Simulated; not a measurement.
# Simulated STM of 1T-PdSTe, 2 layers, AA, part 4 of 4

Wanted: filled- and empty-state images of 1T-PdSTe, 2 layers, AA.

Plane-wave DFT, r2SCAN-D4, built-in PAW (the session's first sound run).

So far, work function, upper face (eV): step 3 (band densities for the images, r2SCAN-D4) 6.24; step 4 (another functional: hamiltonian.xc = "lda") 6.22; step 5 (another functional: hamiltonian.xc = "pbe") 6.01; step 6 (another functional: hamiltonian.xc = "hse06") 6.32.

## Step 8: A changed input: efield.amplitude = 0.02

Level of this step: plane-wave DFT, r2SCAN-D4, built-in PAW; Tersoff-Hamann images.

Another changed input: it repeats the earlier run that gave the images with efield.amplitude to 0.02; its output block differs too.

input.yaml reads:

```yaml
crystal:
  lattice:
    - [3.7782517102, 0.0, 0.0]
    - [-1.8891258551, 3.272061963, 0.0]
    - [0.0, 0.0, 24.5687462939]
  atoms:
    - { symbol: Te, position: [0.6666666667, 0.3333333333, 0.3459679993] }
    - { symbol: Pd, position: [0.0, 0.0, 0.4074025535] }
    - { symbol: S, position: [0.3333333333, 0.6666666667, 0.4553360555] }
    - { symbol: Te, position: [0.6666666667, 0.3333333333, 0.5490429377] }
    - { symbol: Pd, position: [0.0, 0.0, 0.6066088785] }
    - { symbol: S, position: [0.3333333333, 0.6666666667, 0.6540320007] }
kpoints:
  mp_grid: { grid: [18, 18, 1] }
hamiltonian:
  xc: r2scan
  dispersion: d4
scf:
  occupations: { method: fermi_dirac, width: 0.05 }
  convergence: { dr2_threshold: 1.0e-09 }
  n_extra_bands: 13
efield:
  axis: 3
  dipole_correction: true
  ramp_position: 0.97
  ramp_width: 0.06
  amplitude: 0.02
output:
  band_densities: [{ e_range: [-2.0, 0] }, { e_range: [0, 2.0] }]
  write_potential: true
  write_density: true
  volumetric_format: npy
```

The run is started by

```sh
$ dft run input.yaml --threads 4 --pin off --max-ram 6144MiB --backend cpu --events-out ev --progress --plain --runs-dir out
```

Numbers of over 12 decimals in the logs are rounded to 6 here.

The program printed:

```text
[...]
Crystal: 6 atoms, lattice volume = 303.735 Å³
Basis set: ecut = 500 eV, 7637 PW (Γ), exchange–correlation on 120×120×720 points (64 copies of the dense FFT grid, shifted against one another)
Bands: 53, of which v1, the nominal top of the filled ones, is band 40 counted from 1 (39 counted from 0)
Symmetry: 6 space group operations
[...]
k-points: 37 of 324 (time reversal used)
[...]
SCF iter   1: F=—  HF=-29774.712979 eV  |F-HF|=—  |Δ(HF+E_count)|=         —  Δρ=5.35e-3  dr2=2.90e-1  dr2_τ=6.92e-2  ethr=1.77e-3  p=-0.118 e·Å  D=-7.02e-2 V/Å  ΔV_dip=1.72 eV  dr2_dipole=1.33e-1  V_vac-E_F(+/−)=6.42/4.24 eV  ⟨swp⟩=10.3  Hψ=10285  notcnv=0  defer=80
[...]
SCF iter  15: F=-29774.781808 eV  HF=-29774.781808 eV  |F-HF|=2.91e-11  |Δ(HF+E_count)|=  5.82e-11  Δρ=1.04e-7  dr2=1.06e-10  dr2_τ=1.86e-12  ethr=1.00e-12  p=-0.106 e·Å  D=-6.33e-2 V/Å  ΔV_dip=1.55 eV  dr2_dipole=2.22e-13  V_vac-E_F(+/−)=6.37/4.36 eV  ⟨swp⟩=6.6  Hψ=4745  notcnv=0
SCF 1 converged in 15 iterations: F = -29774.781808 eV  dr2 = 1.06e-10
[...]
SCF converged after 15 iterations
[...]
Free energy (F): -29774.781808 eV
[...]
Internal energy: -29774.770371 eV  (E = F + TS)
E sigma→0 (E₀):  -29774.776089 eV
Entropy (-TS):   -0.011437 eV (-1.906 meV/atom)
Fermi energy:    1.671506 eV
Dipole field:    D = -0.063282 V/Å  (p = -0.106222 e·Å, saw-weighted, corrected)
Work function:   not extracted (applied field tilts the vacuum); planar V_es + V_field profile in the machine report
[...]
--- Band table (eV; the first three rows and the last of 37) ---
  k-point 0: bands = [... 36 lower, 0.7574, 1.4532, 1.4532, 2.1701, 3.3011, 3.3011, 3.9354, 3.9354, ... 9 higher]
  k-point 1: bands = [... 36 lower, 0.7776, 1.3684, 1.4331, 2.2490, 3.1060, 3.2461, 3.7477, 3.9063, ... 9 higher]
  k-point 2: bands = [... 36 lower, 0.6550, 1.2404, 1.3623, 2.1256, 2.8596, 3.1129, 3.3204, 3.8335, ... 9 higher]
  k-point 36: bands = [... 36 lower, -0.6534, -0.3852, -0.2160, 0.1489, 1.2575, 2.4642, 2.9078, 3.7735, ... 9 higher]
--- Band densities, each state counted as filled ---
  window                                       electrons  max residual (eV)  cut levels
  e_range: [-2, 0]                              7.086420             4.1e-6           0
  e_range: [0, 2]                               7.469136             1.5e-4           0
```

Run time: 44 s. Hardware: 4 threads of Arm Neoverse V2, shared host; peak memory 1.7 GiB.

This step gave:

- energy at zero smearing: -29774.7761 eV
- dipole along the normal: -0.1062 e·Å
- decay constant at -2 V: 1.444 Å⁻¹
- decay constant at +2 V: 1.314 Å⁻¹

Tip height over the top atom over a1 and a2. Constant current at the density 5.227e-04 e/Å^3, sample bias -2 V.

Ten even steps from '0' (1.96 Å) to '9' (2.78 Å), each cell a mean:
```
001234456677777777776654332100
112345567778888888776654432100
223456677888888888777654432111
345567788899999988877654332122
455677889999999988876654332223
566788899999999988876654332334
567788999999999988776544333345
677889999999999887765543333445
678889999999998887665433334456
778899999999988776654433334556
778889999998887766544333334556
778888888888777655433323344566
677788888877766554332223344556
667777777776655443322223344556
666666666655544332222223334455
555555555544433332222223334445
444444444433333333333333333344
333333333333333333333333333333
222222222333344444444433332222
111111223344455555555443332211
000012233455566666655544332110
000122344566667776666554332100
```
Columns: a1 from 0 to 0.967; rows upwards: a2 from 0 to 0.967.

Tip height over the top atom over a1 and a2. Constant current at the density 4.451e-04 e/Å^3, sample bias +2 V.

Ten even steps from '_' (2.23 Å) to '@' (2.72 Å), each cell a mean:
```
______..::----==++++******########******++++==--::::..______
__....::--==++++****##################****++==----::..______
..::::--==++****####%%%%%%%%%%%%%%####****++==----::....__..
::--====++**####%%%%%%@@@@@@@@%%%%%%####**++==--::::........
--==++++**####%%%%@@@@@@@@@@@@@@%%%%##****++==--::::....::::
==++++**##%%%%@@@@@@@@@@@@@@@@@@%%%%##**++++==--::::::::::--
==++**##%%%%@@@@@@@@@@@@@@@@@@%%%%####**++==----::::::::--==
++**####%%%%@@@@@@@@@@@@@@@@@@%%%%##**++====--::::::::----==
****##%%%%@@@@@@@@@@@@@@@@@@%%%%##**++++==--::::::::::--==++
**####%%%%@@@@@@@@@@@@@@%%%%####**++++==--::::::::::----==++
**####%%%%%%@@@@@@@@%%%%%%####**++++==--::::....::::--====++
****####%%%%%%%%%%%%%%####****++====--::::......::::--====++
****##################****++++==----::..........::::--====++
++********######******++++====--::::............::::--====++
++++++++****++++++++======----::::......__......::::----====
======++++++========------::::::................::::::----==
--------------------::::::::::................::::::::::----
::::::::::::::::::::::::::::::::::::::::::::::::::::::::::::
..............::::::::::::::--------------::::::::::::::....
________........::::--------============------::::::........
__________....::----======++++++++++++======----::::....____
________..::::--====++++++**********++++++====--::::..______
```
Columns: a1 from 0 to 0.967; rows upwards: a2 from 0 to 0.967.

```csv
quantity,this run,earlier run,difference
dipole along the normal (e·Å),-0.1062,-0.1197,0.013
decay constant at -2 V (Å⁻¹),1.444,1.438,0.0067
"corrugation at -2 V, setpoint from 2.5 Å (Å)",0.8307,0.8318,-0.0011
decay constant at +2 V (Å⁻¹),1.314,1.307,0.0074
"corrugation at +2 V, setpoint from 2.5 Å (Å)",0.4910,0.4910,-2.3e-5
```

The applied field differs between the two, so the dipoles differ in any case.

## Step 9: What came out

- work function: 6.24 eV
- filled states, sample bias -1.2 V, setpoint the mean density at 2.5 Å: corrugation 0.78 Å, highest over S
- filled states, sample bias -1.2 V, setpoint the mean density at 4 Å: corrugation 0.24 Å, highest over S
- filled states, sample bias -2 V, setpoint the mean density at 2.5 Å: corrugation 0.83 Å, highest over S
- filled states, sample bias -2 V, setpoint the mean density at 4 Å: corrugation 0.28 Å, highest over S
- filled states, sample bias -2.8 V, setpoint the mean density at 2.5 Å: corrugation 0.73 Å, highest over S
- filled states, sample bias -2.8 V, setpoint the mean density at 4 Å: corrugation 0.27 Å, highest over S
- empty states, sample bias +1.2 V, setpoint the mean density at 2.5 Å: corrugation 0.55 Å, highest over S
- empty states, sample bias +1.2 V, setpoint the mean density at 4 Å: corrugation 0.19 Å, highest over S
- empty states, sample bias +2 V, setpoint the mean density at 2.5 Å: corrugation 0.49 Å, highest over S
- empty states, sample bias +2 V, setpoint the mean density at 4 Å: corrugation 0.19 Å, highest over S
- empty states, sample bias +2.8 V, setpoint the mean density at 2.5 Å: corrugation 0.49 Å, highest over S
- empty states, sample bias +2.8 V, setpoint the mean density at 4 Å: corrugation 0.18 Å, highest over S

In words: The bright spots lie over S in the filled states and over S in the empty states, with corrugations from 0.18 to 0.83 Å. Between 3 and 5 Å the density falls as exp(−2κz) with κ from 1.31 to 1.45 Å⁻¹, so the current drops by a factor of 14 to 18 per ångström. The Tersoff-Hamann model takes an s-wave tip and leaves out forces between tip and sample. Images nearer than 3 Å are at the edge of what it can describe. The main runs have no spin polarisation; a magnetic state could lie lower and would change these results. Spin-orbit coupling is left out, which matters for the bands of elements this heavy.

[Logs are printed without paths, hosts, clocks, repeated set-up lines and the standing remarks that a program may print on its own settings, such as how far it seeks lower states.]

[Hosts, paths, dates, database ids (printed as entryN), source tags and the programs' standing remarks are cut or masked in the printed files.]
